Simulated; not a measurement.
**Stack of Hf2NOS MXene under blue phosphorene, shifted by a third of the diagonal in a perpendicular field**

Wanted: the out-of-plane response of the stack of Hf2NOS MXene under blue phosphorene, shifted by a third of the diagonal. A positive field points along +c.

Main program and level: unnamed code; plane-wave DFT, PBE-D3(BJ), built-in PAW.

Report form: the programs' logs are mostly left out.

## 1. The starting structure

The cell holds 7 atoms: 1 S, 2 Hf, 1 N, 1 O and 2 P. Its edges and angles: a = 3.249 Å, b = 3.249 Å, c = 50.827 Å, α = 90.0°, β = 90.0°, γ = 120.0°. Regions: layer 1: Hf2NOS MXene, 5 atoms (1 S, 2 Hf, 1 N and 1 O); layer 2: blue phosphorene, 2 atoms (2 P). Vacuum lies along c.

## 2. Relaxing the slab

The starting cell is a guess, so the in-plane lattice and the atoms are relaxed first, with the slab cut off from its images along the normal.

Contents of input.yaml:

```yaml
crystal:
  lattice:
    - [3.24875, 0.0, 0.0]
    - [-1.624375, 2.8135000305, 0.0]
    - [0.0, 0.0, 50.8265260475]
  atoms:
    - { symbol: S, position: [0.3333333333, 0.6666666667, 0.4023489621] }
    - { symbol: Hf, position: [0.6666666667, 0.3333333333, 0.4388394541], spin: 1.0 }
    - { symbol: "N", position: [0.0, 0.0, 0.4638173521] }
    - { symbol: Hf, position: [0.3333333333, 0.6666666667, 0.48879525], spin: 1.0 }
    - { symbol: O, position: [0.6666666667, 0.3333333333, 0.5132462923] }
    - { symbol: P, position: [0.0, 0.0, 0.5732543282] }
    - { symbol: P, position: [0.6666666667, 0.3333333333, 0.5976510379] }
  periodic: [true, true, false]
magnetization:
  spin_polarized: true
kpoints:
  mp_grid: { grid: [12, 12, 1] }
hamiltonian:
  xc: pbe
  dispersion: d3bj
scf:
  occupations: { method: fermi_dirac, width: 0.05 }
  convergence: { dr2_threshold: 1.0e-09 }
relax:
  f_tol: 0.004
  max_steps: 90
  cell: {}
output:
  write_potential: true
  write_density: true
  volumetric_format: npy
```

Run with:

```
dft run input.yaml --threads 4 --pin off --max-ram 6144MiB --backend cpu --events-out ev --progress --plain --runs-dir out
```

The job ended after 6.8 min (4 threads of Arm Neoverse V1, shared host; peak memory 1.3 GiB).

Step by step:

```tsv
step	energy less that of the first step (eV)	largest force component (eV/Å)	volume (Å³)
1	0.0000	3.6318	464.57
2	-0.7867	1.4521	465.16
3	-0.7935	1.0527	484.61
4	-0.8973	0.2170	473.64
5	-0.8987	0.1431	473.76
6	-0.9001	0.0644	473.65
7	-0.9017	0.0223	473.88
8	-0.9017	0.0030	473.92
9*	-0.9054	0.0029	473.92
10	-0.9054	0.0033	474.19
11*	-0.9055	0.0033	474.19
```

Relaxation steps marked * repeat the geometry before them on a plane-wave basis chosen anew for their cell, so energy and pressure can jump there.

Forces are held to the 6 operations that the run works with; a distortion that breaks them can't arise in this run.

```tsv
cell as run	before	after	change
a (Å)	3.249	3.282	+1.0 %
b (Å)	3.249	3.282	+1.0 %
```

The atoms that moved most (Å, along periodic axes as changes of fractional coordinates times the final cell, across vacuum about the mean position):

```tsv
atom	dx	dy	dz	length
S1	0.000	0.000	0.326	0.326
P7	0.000	0.000	-0.277	0.277
P6	0.000	0.000	-0.273	0.273
Hf4	0.000	0.000	0.154	0.154
N3	0.000	0.000	0.144	0.144
O5	0.000	0.000	-0.139	0.139
Hf2	0.000	0.000	0.064	0.064
```

The relaxed structure:

```cif
data_structure
_symmetry_space_group_name_H-M 'P 1'
_symmetry_Int_Tables_number 1
_cell_length_a 3.2822
_cell_length_b 3.2822
_cell_length_c 50.8265
_cell_angle_alpha 90.000
_cell_angle_beta 90.000
_cell_angle_gamma 120.000
_cell_volume 474.19
loop_
_atom_site_label
_atom_site_type_symbol
_atom_site_fract_x
_atom_site_fract_y
_atom_site_fract_z
_atom_site_occupancy
S1 S 0.33333 0.66667 0.40877 1
Hf2 Hf 0.66667 0.33333 0.44010 1
N3 N 0.00000 0.00000 0.46665 1
Hf4 Hf 0.33333 0.66667 0.49183 1
O5 O 0.66667 0.33333 0.51051 1
P6 P 0.00000 0.00000 0.56788 1
P7 P 0.66667 0.33333 0.59221 1
```

Numbers from this step:

```
energy at zero smearing : -34816.9454 eV
```

The lattice constant a goes from 3.249 to 3.282 Å.

## 3. Atoms held, field 0

A sawtooth potential applies the field, turning back in the middle of the vacuum. With the dipole correction the typed value is the field outside the slab. The induced dipole is small, so the SCF threshold is tight.

The cell differs from the one that the last finished run ended in (c 50.827 → 27.324 Å).

Contents of input.yaml:

```yaml
crystal:
  lattice:
    - [3.2821930751, 0.0, 0.0]
    - [-1.6410965376, 2.8424625832, 0.0]
    - [0.0, 0.0, 27.3236682347]
  atoms:
    - { symbol: S, position: [0.3333333333, 0.6666666667, 0.3293847635] }
    - { symbol: Hf, position: [0.6666666667, 0.3333333333, 0.3876694479] }
    - { symbol: "N", position: [0.0, 0.0, 0.4370525166] }
    - { symbol: Hf, position: [0.3333333333, 0.6666666667, 0.4838985652] }
    - { symbol: O, position: [0.6666666667, 0.3333333333, 0.5186414635] }
    - { symbol: P, position: [0.0, 0.0, 0.6253585436] }
    - { symbol: P, position: [0.6666666667, 0.3333333333, 0.6706152365] }
kpoints:
  mp_grid: { grid: [18, 18, 1] }
  band_path:
    path: [[0, 0, 0], [0.5, 0, 0], [0.33333333, 0.33333333, 0], [0, 0, 0]]
    npoints: 16
hamiltonian:
  xc: pbe
  dispersion: d3bj
scf:
  occupations: { method: fermi_dirac, width: 0.02585 }
  convergence: { dr2_threshold: 1.0e-10 }
efield:
  axis: 3
  dipole_correction: true
  ramp_position: 0.97
  ramp_width: 0.06
  amplitude: 0
output:
  dos: { projected: true, e_range: [-6, 5] }
  bader: true
  write_potential: true
  write_density: true
  volumetric_format: npy
  elf: true
```

It took 42 s on 4 threads; peak memory 0.91 GiB.

This step gave:

| Item | Value |
| --- | --- |
| energy at zero smearing | -34816.9521 eV |
| work function, upper face | 4.593 eV |
| work function, lower face | 5.422 eV |
| dipole along the normal | 0.04273 e·Å |
| step between the vacuum levels | -0.8288 eV |

Running mean over a fixed 2.7 Å (it still follows the layers) of the planar mean; the ramp of the sawtooth is left out. Table of electron's electrostatic potential energy less the Fermi level by z:

```tsv
z (Å)	electron's electrostatic potential energy less the Fermi level (eV)
3.5	5.42
4.0	5.42
4.5	5.42
5.0	5.42
5.5	5.42
6.0	5.39
6.5	5.28
7.0	4.72
7.5	2.94
8.0	0.614
8.5	-1.61
9.0	-4.44
9.5	-7.62
10.0	-9.26
10.5	-9.50
11.0	-9.85
11.5	-10.2
12.0	-10.4
12.5	-10.8
13.0	-11.2
13.5	-9.92
14.0	-7.66
14.5	-4.64
15.0	-1.77
15.5	-0.637
16.0	-1.95
16.5	-4.36
17.0	-7.35
17.5	-9.70
18.0	-9.40
18.5	-6.76
19.0	-3.74
19.5	-0.793
20.0	2.31
20.5	4.00
21.0	4.45
21.5	4.56
22.0	4.58
22.5	4.59
23.0	4.59
23.5	4.59
24.0	4.59
```

The density of states has structure finer than the step of the table below, so its rows give means over 0.25 eV, whole bins alone (the curve runs from -6 to 1.99 eV). Peaks (eV: height): -5.700: 9.41, -5.280: 8.11, -4.650: 13.3, -4.430: 13.1, -4.130: 7.86, -2.880: 9.06, -1.560: 9.04.

Table of density of states by energy, zero at the Fermi level; means over each step:

energy (eV), density of states (states/eV a cell) and a bar:
```
    -5.75        5.0 ####################
    -5.50        4.1 ################
    -5.25        5.7 #######################
    -5.00        4.3 ################
    -4.75        5.6 ######################
    -4.50        7.4 ##############################
    -4.25        5.9 ########################
    -4.00        5.5 ######################
    -3.75        2.5 #########
    -3.50        1.7 #####
    -3.25        2.3 ########
    -3.00        4.5 #################
    -2.75        4.3 #################
    -2.50        2.8 ##########
    -2.25        2.8 ##########
    -2.00        3.3 ############
    -1.75        3.2 ############
    -1.50        2.7 ##########
    -1.25        0.5 
    -1.00        0.5 
    -0.75        0.9 #
    -0.50        1.0 ##
    -0.25        1.1 ##
     0.00        1.2 ###
     0.25        1.8 ######
     0.50        2.5 ########
     0.75        1.6 #####
     1.00        3.3 ############
     1.25        2.3 ########
     1.50        2.7 #########
     1.75        4.8 ###################
```

Projected DOS per atom over height of the atomic layer and energy from the Fermi level. Layers: S Hf N Hf O P P from below.

Values in states/eV, 22 rows by 7 columns, each cell a mean:
```
0.13 0.72 0.27 1.32 0.15 0.69 0.68
0.09 0.45 0.12 0.54 0.07 0.53 0.55
0.17 0.65 0.15 0.63 0.10 0.57 0.58
0.11 0.37 0.07 0.38 0.06 0.41 0.43
0.18 0.55 0.10 0.59 0.09 0.23 0.24
0.17 0.47 0.08 0.40 0.09 0.00 0.00
0.17 0.40 0.05 0.28 0.09 0.00 0.00
0.16 0.36 0.03 0.20 0.10 0.00 0.00
0.18 0.16 0.03 0.06 0.04 0.00 0.00
0.51 0.21 0.07 0.04 0.04 0.64 0.65
1.28 0.43 0.11 0.04 0.04 0.72 0.73
1.18 0.31 0.12 0.03 0.04 0.57 0.57
1.19 0.24 0.17 0.04 0.06 0.58 0.59
2.11 0.50 0.46 0.09 0.25 0.66 0.70
1.13 0.38 0.14 0.04 0.08 0.26 0.26
0.45 0.20 0.14 0.04 0.13 0.45 0.44
0.92 0.59 0.97 0.14 1.10 0.75 0.79
1.15 0.88 1.67 0.36 1.70 0.58 0.60
0.75 0.60 1.03 0.33 1.81 0.52 0.53
0.48 0.49 0.94 0.41 1.19 0.66 0.75
0.16 0.40 1.25 0.55 1.04 0.64 0.60
0.09 0.27 0.90 0.92 1.92 0.52 0.45
```
Columns: height of the atomic layer (Å) from 9 to 18.3 (not evenly spaced); rows upwards: energy from the Fermi level (eV) from -5.96 to 1.96.

Electronic bands along the path, in eV, zero at the Fermi level:

```tsv
point	band 36	band 37	band 38	band 39	band 40	band 41	band 42	band 43
Γ	-1.75	-1.75	-1.07	-1.07	0.67	0.72	0.72	1.89
halfway	-3.08	-2.56	-1.67	-1.57	-0.44	0.64	1.77	2.08
M	-3.89	-2.94	-2.81	-1.86	-1.07	0.37	1.76	2.00
halfway	-3.95	-3.28	-2.87	-2.61	-0.02	1.34	2.27	2.28
K	-3.54	-3.31	-3.25	-3.02	0.49	1.32	1.53	2.20
halfway	-3.80	-2.85	-2.13	-1.56	0.47	0.67	1.92	2.54
Γ	-1.75	-1.75	-1.07	-1.07	0.67	0.72	0.72	1.89
```

Electrostatic potential energy in the ca plane at fractional y = 0.333, with atoms of Hf and O and P within 0.2 Å of it. With pseudopotentials it is smooth inside the atoms' cores, unlike the true potential.

Values in eV, 5 rows by 16 columns, each cell a mean:
```
  7   4 -17 -24   0   0 -11   3   6   2 -19 -10   7   8   8   8
  8   4 -28 -34  -3   2 -34  -6   7   2 -35 -25   6   8   8   8
  7   4 -18 -25   0  -1 -12   3   6   2 -20 -11   7   8   8   8
  6   0   0  -1   1 -10  -3   6   5  -3   0   4   7   8   8   8
  6   0   0  -1   1 -10  -4   6   5  -3   0   4   7   8   8   8
```
Columns run along c (16.0 Å, from fractional 0.28 to 0.86 of the cell; values clipped at the 3rd and 97th percentile), rows up along a (3.3 Å). Atoms in or near the plane, at fractional coordinates: Hf at (0.39, 0.67), O at (0.52, 0.67), P at (0.67, 0.67).

Valence density in the ca plane at fractional y = 0.333, with atoms of Hf and O and P within 0.2 Å of it. It is the smooth field of the valence electrons, not physical close to the nuclei.

Ten steps, logarithmic in the rise over the least value, from '0' (0 e/Å³) to '9' (29 e/Å³), each cell a mean:
```
00000000000000011123442111111222100001122221
00000000000000001137875210012454200000122222
00000000000000000158996210013566310000122112
00000000000000000147985210013565300000122112
00000000000000001125663111012343100000122222
00000000000000011112221111111111000001112211
00000000000000112211111121222100000011111110
00000000000000122211111122232100000011111100
00000000000000112111111111122110000001111110
```
Columns run along c (16.0 Å, from fractional 0.12 to 0.71 of the cell), rows up along a (3.3 Å). Atoms in or near the plane, at fractional coordinates: Hf at (0.39, 0.67), O at (0.52, 0.67), P at (0.67, 0.67).

ELF in the ca plane at fractional y = 0.333, with atoms of Hf and O and P within 0.2 Å of it. It is the smooth field of the valence electrons, not physical close to the nuclei.

Ten even steps from '0' (0.00) to '9' (0.83), each cell a mean:
```
00000000000000001356642465223211368851024568
00000000000000000012215999512213799983001257
00000000000000000001117999721125875995000146
00000000000000000011116999711114887994000246
00000000000000000234423787312212589972012358
00000000000000012567863232135311235530036678
00000000000000024789986311466322211100278877
00000000000000025899997422577323310000279876
00000000000000013689984211256311112310157778
```
Columns run along c (16.0 Å, from fractional 0.07 to 0.65 of the cell), rows up along a (3.3 Å). Atoms in or near the plane, at fractional coordinates: Hf at (0.39, 0.67), O at (0.52, 0.67).

The work function of the upper face is 4.59 eV.

## 4. Single point, field 0.05 V/Å

Changes to input.yaml since step 3:

```diff
@@ -29,6 +29,4 @@
   ramp_width: 0.06
-  amplitude: 0
+  amplitude: 0.05
 output:
-  dos: { projected: true, e_range: [-6, 5] }
-  bader: true
   write_potential: true
@@ -36,2 +34 @@
   volumetric_format: npy
-  elf: true
```

Elapsed: 30 s, on 4 threads; peak memory 0.88 GiB; 1.9 min of CPU time.

The dipole is 0.0694 e·Å, 0.0267 e·Å from its value without field.

## 5. Atoms held, field -0.05 V/Å

Changes to input.yaml since step 4:

```diff
@@ -29,3 +29,3 @@
   ramp_width: 0.06
-  amplitude: 0.05
+  amplitude: -0.05
 output:
```

Elapsed: 30 s, on 4 threads; peak memory 0.86 GiB.

The dipole is 0.0160 e·Å, -0.0267 e·Å from its value without field.

## 6. Single point, field 0.1 V/Å

Changes to input.yaml since step 5:

```diff
@@ -29,3 +29,3 @@
   ramp_width: 0.06
-  amplitude: -0.05
+  amplitude: 0.1
 output:
```

The job ended after 29 s (4 threads; peak memory 0.88 GiB; 1.9 min of CPU time).

The dipole is 0.0961 e·Å, 0.0534 e·Å from its value without field.

## 7. Atoms held, field 0.2 V/Å

Changes to input.yaml since step 6:

```diff
@@ -29,3 +29,3 @@
   ramp_width: 0.06
-  amplitude: 0.1
+  amplitude: 0.2
 output:
```

Wall time 29 s (4 threads); peak memory 0.88 GiB.

The dipole is 0.149 e·Å, 0.107 e·Å from its value without field.

## 8. Single point, field 0.3 V/Å

Changes to input.yaml since step 7:

```diff
@@ -29,4 +29,6 @@
   ramp_width: 0.06
-  amplitude: 0.2
+  amplitude: 0.3
 output:
+  dos: { projected: true, e_range: [-6, 5] }
+  bader: true
   write_potential: true
@@ -34 +36,2 @@
   volumetric_format: npy
+  elf: true
```

Elapsed: 44 s, on 4 threads; peak memory 0.9 GiB; 2.9 min of CPU time.

The dipole is 0.203 e·Å, 0.160 e·Å from its value without field.

## 9. Response, atoms held

This step: plane-wave DFT, PBE-D3(BJ), built-in PAW; response to a field along the normal, atoms held.

The dipoles give the slope, and the difference of two potentials shows where the field is screened.

Numbers from this step:

| Quantity | Value |
| --- | --- |
| equivalent conductor thickness p/(ε₀AE) | 10.36 Å |
| distance between the outer atoms | 9.324 Å |

The dipole of the cell by applied field:

```tsv
applied field (V/Å)	dipole of the cell (e·Å)
-0.050	0.0160
0.000	0.0427
0.050	0.0694
0.100	0.0961
0.200	0.149
0.300	0.203
```

Local field over the applied field, running mean. From the potentials at -0.05 and 0.05 V/Å; running mean over 2.5 Å. Table of local field over applied field by z:

z (Å), local field over applied field and a bar:
```
      4.5      0.999 ##############################
      5.0      0.998 ##############################
      5.5      0.993 ##############################
      6.0      0.978 #############################
      6.5      0.935 ############################
      7.0      0.839 #########################
      7.5      0.684 ####################
      8.0      0.505 ###############
      8.5      0.324 #########
      9.0      0.171 ####
      9.5      0.080 #
     10.0      0.048 
     10.5      0.037 
     11.0      0.038 
     11.5      0.044 
     12.0      0.048 
     12.5      0.052 
     13.0      0.079 #
     13.5      0.133 ###
     14.0      0.214 ######
     14.5      0.300 ########
     15.0      0.357 ##########
     15.5      0.359 ##########
     16.0      0.311 #########
     16.5      0.218 ######
     17.0      0.119 ###
     17.5      0.063 #
     18.0      0.073 #
     18.5      0.157 ####
     19.0      0.307 ########
     19.5      0.482 ##############
     20.0      0.656 ###################
     20.5      0.811 ########################
     21.0      0.913 ###########################
     21.5      0.965 #############################
     22.0      0.987 ##############################
     22.5      0.995 ##############################
     23.0      0.998 ##############################
```

Electrons, planar mean, per unit field. Induced electron density against z:

```tsv
z (Å)	induced electron density (e/Å³ per V/Å)
4.5	2.2e-6
5.0	7.9e-6
5.5	2.8e-5
6.0	9.4e-5
6.5	3.0e-4
7.0	8.7e-4
7.5	0.00219
8.0	0.00379
8.5	0.00257
9.0	6.5e-4
9.5	5.4e-4
10.0	-5.6e-4
10.5	-1.2e-4
11.0	2.4e-4
11.5	2.9e-4
12.0	-1.2e-4
12.5	-6.2e-4
13.0	1.4e-4
13.5	-7.9e-5
14.0	-0.00174
14.5	-0.00167
15.0	-0.00166
15.5	6.9e-4
16.0	0.00243
16.5	0.00172
17.0	7.9e-4
17.5	5.4e-4
18.0	-8.6e-4
18.5	-6.6e-4
19.0	-0.00230
19.5	-0.00345
20.0	-0.00226
20.5	-0.00106
21.0	-4.4e-4
21.5	-1.7e-4
22.0	-6.3e-5
22.5	-2.2e-5
23.0	-7.2e-6
```

By hand: between -0.05 and 0.05 V/Å the dipole changes by 0.05344 e·Å, a slope of 0.5344 e·Å²/V. A perfect conductor of thickness t has p = ε₀AEt, so t = 180.95 × 0.5344 / 9.330 = 10.36 Å (e/ε₀ = 180.95 V·Å, A in Å²).

The induced dipole is that of a conductor 10.36 Å thick.

## 10. Field on, atoms free, field 0.1 V/Å

This step: plane-wave DFT, PBE-D3(BJ), built-in PAW.

Now the atoms may follow the field. A weak field makes forces of meV/Å to tens of meV/Å, so the force tolerance is set well below the usual one.

Changes to input.yaml since step 8:

```diff
@@ -14,6 +14,3 @@
 kpoints:
-  mp_grid: { grid: [18, 18, 1] }
-  band_path:
-    path: [[0, 0, 0], [0.5, 0, 0], [0.33333333, 0.33333333, 0], [0, 0, 0]]
-    npoints: 16
+  mp_grid: { grid: [12, 12, 1] }
 hamiltonian:
@@ -29,6 +26,7 @@
   ramp_width: 0.06
-  amplitude: 0.3
+  amplitude: 0.1
+relax:
+  f_tol: 0.001
+  max_steps: 60
 output:
-  dos: { projected: true, e_range: [-6, 5] }
-  bader: true
   write_potential: true
@@ -36,2 +34 @@
   volumetric_format: npy
-  elf: true
```

Run time: 34 s. Hardware: 4 threads; peak memory 0.7 GiB; 2.2 min of CPU time.

No atom moved by 0.005 Å in the relaxation.

This step gave:

| Property | Result |
| --- | --- |
| energy at zero smearing | -34816.9521 eV |
| dipole along the normal | 0.09708 e·Å |

The relaxation took 5 steps and lowered the energy by 5.0e-5 eV; the largest force on the free atoms ends at 3.0e-4 eV/Å.

The dipole is 0.0971 e·Å, 0.0543 e·Å from its value without field.

## 11. Relaxing in the field, field -0.1 V/Å

The opposite sign, again from the field-free geometry; the difference of the two cancels what relaxes without a field.

Changes to input.yaml since step 10:

```diff
@@ -26,3 +26,3 @@
   ramp_width: 0.06
-  amplitude: 0.1
+  amplitude: -0.1
 relax:
```

The job ended after 33 s (4 threads; peak memory 0.69 GiB; 2.1 min of CPU time).

Hardly anything moved in the relaxation; the energy changed by under 0.2 meV an atom.

Numbers from this step:

```
energy at zero smearing : -34816.9437 eV
dipole along the normal : -0.01247 e·Å
```

The relaxation took 5 steps and lowered the energy by 8.5e-5 eV; the largest force on the free atoms ends at 5.1e-4 eV/Å.

The dipole is -0.0125 e·Å, -0.0552 e·Å from its value without field.

(Part 1 of 2 ends here.)

[Logs are printed without paths, hosts, clocks, repeated set-up lines and the standing remarks that a program may print on its own settings, such as how far it seeks lower states.]

[Hosts, paths, dates, database ids (printed as entryN), source tags and the programs' standing remarks are cut or masked in the printed files.]

[Maps of the electrostatic potential energy from the program leave out the sawtooth potential of an applied field or a dipole correction, so their vacuum need not be flat; planar profiles and work functions include it.]

[The density of states shown here was stored with 400 of the rows of the run's finer table, so its peaks can read low, often by over a quarter, or be missed, and its means over a window can be off by a tenth or more.]
